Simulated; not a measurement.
# Sr on Pt(100): change of the work function, part 4 of 5

Aim: the work function of Pt(100) at several coverages of Sr (hollow site), and the dipole that each adsorbate carries.

Plane-wave DFT, PBE-D3(BJ), built-in PAW (the session's first sound run).

So far, work function, upper face (eV): step 2 (the clean slab) 5.63; step 3 (37 atoms, coverage 0.111 ML, cell 3x3) 2.83; step 4 (17 atoms, coverage 0.25 ML, cell 2x2) 1.76; step 5 (18 atoms, coverage 0.5 ML, cell 2x2) 2.74.

## (7) The 0.25 ML cell at another level of theory, cutoff 420 eV, functional PBEsol

This step: plane-wave DFT, PBEsol, built-in PAW.

System of this step: Sr/Pt(100). The cell holds 17 atoms: 16 Pt and 1 Sr. Cell: a = 5.544 Å, b = 5.544 Å, c = 26.733 Å, α = 90.0°, β = 90.0°, γ = 90.0°. Vacuum lies along c.

The geometry is kept and the functional is PBEsol; other changes against the main runs: no dispersion term, which doesn't act on the electrons.

input.yaml

```yaml
crystal:
  lattice:
    - [5.5437171646, 0.0, 0.0]
    - [0.0, 5.5437171646, 0.0]
    - [0.0, 0.0, 26.7327229735]
  atoms:
    - { symbol: Pt, position: [0.25, 0.25, 0.3366660407] }
    - { symbol: Pt, position: [0.0, 0.0, 0.4099844228] }
    - { symbol: Pt, position: [0.25, 0.25, 0.4847451009] }
    - { symbol: Pt, position: [-0.0038926276, -0.0038926276, 0.5580932487] }
    - { symbol: Pt, position: [0.25, 0.75, 0.3366660407] }
    - { symbol: Pt, position: [0.0, 0.5, 0.4099844228] }
    - { symbol: Pt, position: [0.25, 0.75, 0.4839990604] }
    - { symbol: Pt, position: [-0.0038926276, 0.5038926276, 0.5580932487] }
    - { symbol: Pt, position: [0.75, 0.25, 0.3366660407] }
    - { symbol: Pt, position: [0.5, 0.0, 0.4099844228] }
    - { symbol: Pt, position: [0.75, 0.25, 0.4839990604] }
    - { symbol: Pt, position: [0.5038926276, -0.0038926276, 0.5580932487] }
    - { symbol: Pt, position: [0.75, 0.75, 0.3366660407] }
    - { symbol: Pt, position: [0.5, 0.5, 0.4099844228] }
    - { symbol: Pt, position: [0.75, 0.75, 0.4825766065] }
    - { symbol: Pt, position: [0.5038926276, 0.5038926276, 0.5580932487] }
    - { symbol: Sr, position: [0.25, 0.25, 0.6394230864] }
kpoints:
  mp_grid: { grid: [6, 6, 1] }
hamiltonian:
  xc: pbesol
scf:
  occupations: { method: fermi_dirac, width: 0.1 }
  convergence: { dr2_threshold: 1.0e-08 }
efield:
  axis: 3
  dipole_correction: true
  ramp_position: 0.97
  ramp_width: 0.06
output:
  write_potential: true
  write_density: true
  volumetric_format: npy
```

Command:

```sh
dft run input.yaml --threads 4 --pin off --max-ram 12288MiB --backend cpu --events-out ev --progress --plain --runs-dir out
```

Numbers of over 12 decimals in the logs are rounded to 6 here.

The program printed:

```text
[...]
Crystal: 17 atoms, lattice volume = 821.571 Å³
Basis set: ecut = 420 eV, 16125 PW (Γ)
Bands: 179, of which v1, the nominal top of the filled ones, is band 149 counted from 1 (148 counted from 0)
Symmetry: 8 space group operations
[...]
k-points: 10 of 36
[...]
SCF iter   1: F=—  HF=-201628.334659 eV  |F-HF|=—  |Δ(HF+E_count)|=         —  Δρ=1.08e-2  dr2=1.15e1  ethr=1.77e-3  p=0.599 e·Å  D=1.32e-1 V/Å  ΔV_dip=-3.52 eV  dr2_dipole=2.98e0  V_vac-E_F(+/−)=1.70/5.23 eV  ⟨swp⟩=9.2  Hψ=8314  notcnv=0  defer=39
[...]
SCF iter  13: F=-201628.119487 eV  HF=-201628.119487 eV  |F-HF|=1.19e-9  |Δ(HF+E_count)|=   5.18e-9  Δρ=3.23e-7  dr2=1.99e-9  ethr=3.36e-12  p=0.685 e·Å  D=1.51e-1 V/Å  ΔV_dip=-4.04 eV  dr2_dipole=3.44e-11  V_vac-E_F(+/−)=1.74/5.78 eV  ⟨swp⟩=15.8  Hψ=5087  notcnv=0
SCF 1 converged in 13 iterations: F = -201628.119487 eV  dr2 = 1.99e-9
[...]
SCF converged after 13 iterations
Free energy (F): -201628.119487 eV
[...]
Internal energy: -201627.254274 eV  (E = F + TS)
E sigma→0 (E₀):  -201627.686880 eV
Entropy (-TS):   -0.865213 eV (-50.895 meV/atom)
Fermi energy:    4.663680 eV
Dipole field:    D = 0.150952 V/Å  (p = 0.685365 e·Å, saw-weighted, corrected)
Work function:   Φ+ = 1.7405 eV   Φ− = 5.7758 eV
[...]
--- Band table (eV; the first three rows and the last of 10) ---
  k-point 0: bands = [... 145 lower, 4.7973, 4.8718, 4.8718, 5.1726, 5.1766, 5.2255, 5.5004, 5.5533, ... 26 higher]
  k-point 1: bands = [... 145 lower, 4.6670, 4.6827, 4.7625, 4.7941, 4.8029, 4.9526, 5.0691, 5.2789, ... 26 higher]
  k-point 2: bands = [... 145 lower, 4.5632, 4.5886, 4.6083, 4.6728, 4.7197, 4.8290, 4.9090, 4.9571, ... 26 higher]
  k-point 9: bands = [... 145 lower, 3.7485, 3.7634, 3.7634, 4.6053, 4.6531, 4.6531, 4.7235, 4.7429, ... 26 higher]
```

The job ended after 59 s (4 threads of Arm Neoverse V2, shared host; peak memory 3.4 GiB; 3.9 min of CPU time).

This step gave:

- energy at zero smearing: -201627.6869 eV
- work function, upper face: 1.740 eV
- work function, lower face: 5.776 eV
- dipole along the normal: 0.6854 e·Å
- step between the vacuum levels: -4.035 eV

The work function comes to 1.74 eV, -0.02 eV from the first level.

## (8) The 0.25 ML cell at another level of theory, cutoff 500 eV, functional r2SCAN

This step: plane-wave DFT, r2SCAN, built-in PAW.

The geometry is kept and the functional is r2SCAN; other changes against the main runs: cutoff 420 → 500 and no dispersion term, which doesn't act on the electrons.

Edit input.yaml of step 7 so:

```diff
@@ -26,3 +26,3 @@
 hamiltonian:
-  xc: pbesol
+  xc: r2scan
 scf:
```

The program printed:

```text
[...]
Crystal: 17 atoms, lattice volume = 821.571 Å³
Basis set: ecut = 500 eV, 20853 PW (Γ), exchange–correlation on 180×180×800 points (64 copies of the dense FFT grid, shifted against one another)
Bands: 179, of which v1, the nominal top of the filled ones, is band 149 counted from 1 (148 counted from 0)
Symmetry: 8 space group operations
[...]
k-points: 10 of 36
[...]
SCF iter   1: F=—  HF=-204139.378674 eV  |F-HF|=—  |Δ(HF+E_count)|=         —  Δρ=1.25e-2  dr2=1.18e1  dr2_τ=2.74e-1  ethr=1.77e-3  p=0.599 e·Å  D=1.32e-1 V/Å  ΔV_dip=-3.52 eV  dr2_dipole=4.45e0  V_vac-E_F(+/−)=2.02/5.55 eV  ⟨swp⟩=8.1  Hψ=8006  notcnv=0  defer=68
[...]
SCF iter  14: F=-204139.371872 eV  HF=-204139.371872 eV  |F-HF|=1.95e-9  |Δ(HF+E_count)|=  6.69e-10  Δρ=2.14e-7  dr2=7.28e-10  dr2_τ=6.19e-11  ethr=3.36e-12  p=0.683 e·Å  D=1.50e-1 V/Å  ΔV_dip=-4.02 eV  dr2_dipole=8.43e-11  V_vac-E_F(+/−)=1.71/5.73 eV  ⟨swp⟩=4.2  Hψ=3928  notcnv=0
SCF 1 converged in 14 iterations: F = -204139.371872 eV  dr2 = 7.28e-10
[...]
SCF converged after 14 iterations
Free energy (F): -204139.371872 eV
[...]
Internal energy: -204138.565002 eV  (E = F + TS)
E sigma→0 (E₀):  -204138.968437 eV
Entropy (-TS):   -0.806869 eV (-47.463 meV/atom)
Fermi energy:    4.674344 eV
Dipole field:    D = 0.150325 V/Å  (p = 0.682521 e·Å, saw-weighted, corrected)
Work function:   Φ+ = 1.7086 eV   Φ− = 5.7272 eV
[...]
--- Band table (eV; the first three rows and the last of 10) ---
  k-point 0: bands = [... 145 lower, 4.7377, 4.8967, 4.8967, 5.1907, 5.2152, 5.2254, 5.6703, 5.7640, ... 26 higher]
  k-point 1: bands = [... 145 lower, 4.6218, 4.6579, 4.7842, 4.8307, 4.8415, 4.9645, 5.1365, 5.3664, ... 26 higher]
  k-point 2: bands = [... 145 lower, 4.5446, 4.5788, 4.5890, 4.6771, 4.7086, 4.8662, 4.9545, 4.9656, ... 26 higher]
  k-point 9: bands = [... 145 lower, 3.6952, 3.7064, 3.7064, 4.6228, 4.6739, 4.6739, 4.7484, 4.7809, ... 26 higher]
```

Run time: 2.2 min. Hardware: 4 threads; peak memory 5.4 GiB.

This step gave:

| Property | Result |
| --- | --- |
| energy at zero smearing | -204138.9684 eV |
| work function, upper face | 1.709 eV |
| work function, lower face | 5.727 eV |
| dipole along the normal | 0.6825 e·Å |
| step between the vacuum levels | -4.019 eV |

The work function comes to 1.71 eV, -0.05 eV from the first level.

## (9) The 0.25 ML cell at another level of theory, cutoff 1142.88 eV, functional PBE

This step: plane-wave DFT, PBE, norm-conserving.

The geometry is kept and the functional is PBE; other changes against the main runs: norm-conserving files, cutoff 420 → 1142.88 and no dispersion term, which doesn't act on the electrons.

Edit input.yaml of step 8 so:

```diff
@@ -26,3 +26,4 @@
 hamiltonian:
-  xc: r2scan
+  xc: pbe
+  pseudopotentials: { kind: nc }
 scf:
```

The program printed:

```text
[...]
Crystal: 17 atoms, lattice volume = 821.571 Å³
Basis set: ecut = 1142.878222 eV, 72119 PW (Γ)
Bands: 179, of which v1, the nominal top of the filled ones, is band 149 counted from 1 (148 counted from 0)
Symmetry: 8 space group operations
[...]
k-points: 10 of 36
[...]
k-point 0: bands = [... 145 lower, 4.9506, 5.0343, 5.0343, 5.3357, 5.3403, 5.3655, 5.6952, 5.7631, ... 26 higher]
  k-point 1: bands = [... 145 lower, 4.8252, 4.8383, 4.9219, 4.9615, 4.9698, 5.1127, 5.2444, 5.4477, ... 26 higher]
  k-point 2: bands = [... 145 lower, 4.7233, 4.7492, 4.7668, 4.8346, 4.8788, 4.9937, 5.0744, 5.1168, ... 26 higher]
  k-point 9: bands = [... 145 lower, 3.9072, 3.9239, 3.9239, 4.7764, 4.8204, 4.8204, 4.8867, 4.9115, ... 26 higher]
[key lines of the parts left out:]
SCF converged after 14 iterations
Free energy (F): -57735.438076 eV
Fermi energy:    4.826869 eV
Dipole field:    D = 0.145474 V/Å  (p = 0.660492 e·Å, saw-weighted, corrected)
Work function:   Φ+ = 1.7614 eV   Φ− = 5.6503 eV
```

Wall time 4.5 min (4 threads); peak memory 11 GiB.

The work function comes to 1.76 eV, -0.00 eV from the first level.

## (10) The 0.25 ML cell at another level of theory, cutoff 420 eV, functional RPBE

This step: plane-wave DFT, RPBE, built-in PAW.

The geometry is kept and the functional is RPBE; other changes against the main runs: no dispersion term, which doesn't act on the electrons.

Edit input.yaml of step 9 so:

```diff
@@ -26,4 +26,3 @@
 hamiltonian:
-  xc: pbe
-  pseudopotentials: { kind: nc }
+  xc: rpbe
 scf:
```

The program printed:

```text
[...]
Crystal: 17 atoms, lattice volume = 821.571 Å³
Basis set: ecut = 420 eV, 16125 PW (Γ)
Bands: 179, of which v1, the nominal top of the filled ones, is band 149 counted from 1 (148 counted from 0)
Symmetry: 8 space group operations
[...]
k-points: 10 of 36
[...]
k-point 0: bands = [... 145 lower, 4.9996, 5.0915, 5.0915, 5.3781, 5.3953, 5.4004, 5.7631, 5.8305, ... 26 higher]
  k-point 1: bands = [... 145 lower, 4.8776, 4.8896, 4.9837, 5.0225, 5.0309, 5.1682, 5.3058, 5.5115, ... 26 higher]
  k-point 2: bands = [... 145 lower, 4.7785, 4.8057, 4.8207, 4.8915, 4.9326, 5.0545, 5.1357, 5.1722, ... 26 higher]
  k-point 9: bands = [... 145 lower, 3.9637, 3.9799, 3.9799, 4.8426, 4.8816, 4.8816, 4.9455, 4.9782, ... 26 higher]
[key lines of the parts left out:]
SCF converged after 13 iterations
Free energy (F): -204136.389937 eV
Fermi energy:    4.885461 eV
Dipole field:    D = 0.143226 V/Å  (p = 0.650288 e·Å, saw-weighted, corrected)
Work function:   Φ+ = 1.6559 eV   Φ− = 5.4848 eV
```

Run time: 60 s. Hardware: 4 threads; peak memory 3.4 GiB; 3.9 min of CPU time.

The work function comes to 1.66 eV, -0.11 eV from the first level.

## (11) The series together

Times are for 4 threads of Arm Neoverse V2, shared host. The series side by side:

```tsv
no.	functional	work function, upper face (eV)	dipole along the normal (e·Å)	time	memory (GiB)
1	pbesol	1.740	0.6854	59 s	3.4
2	r2scan	1.709	0.6825	2.2 min	5.4
3	pbe	1.761	0.6605	4.5 min	11
4	rpbe	1.656	0.6503	60 s	3.4
```

(Continued in part 5 of 5.)

[Logs are printed without paths, hosts, clocks, repeated set-up lines and the standing remarks that a program may print on its own settings, such as how far it seeks lower states.]

[Hosts, paths, dates, database ids (printed as entryN), source tags and the programs' standing remarks are cut or masked in the printed files.]

[Maps of the electrostatic potential energy from the program leave out the sawtooth potential of an applied field or a dipole correction, so their vacuum need not be flat; planar profiles and work functions include it.]
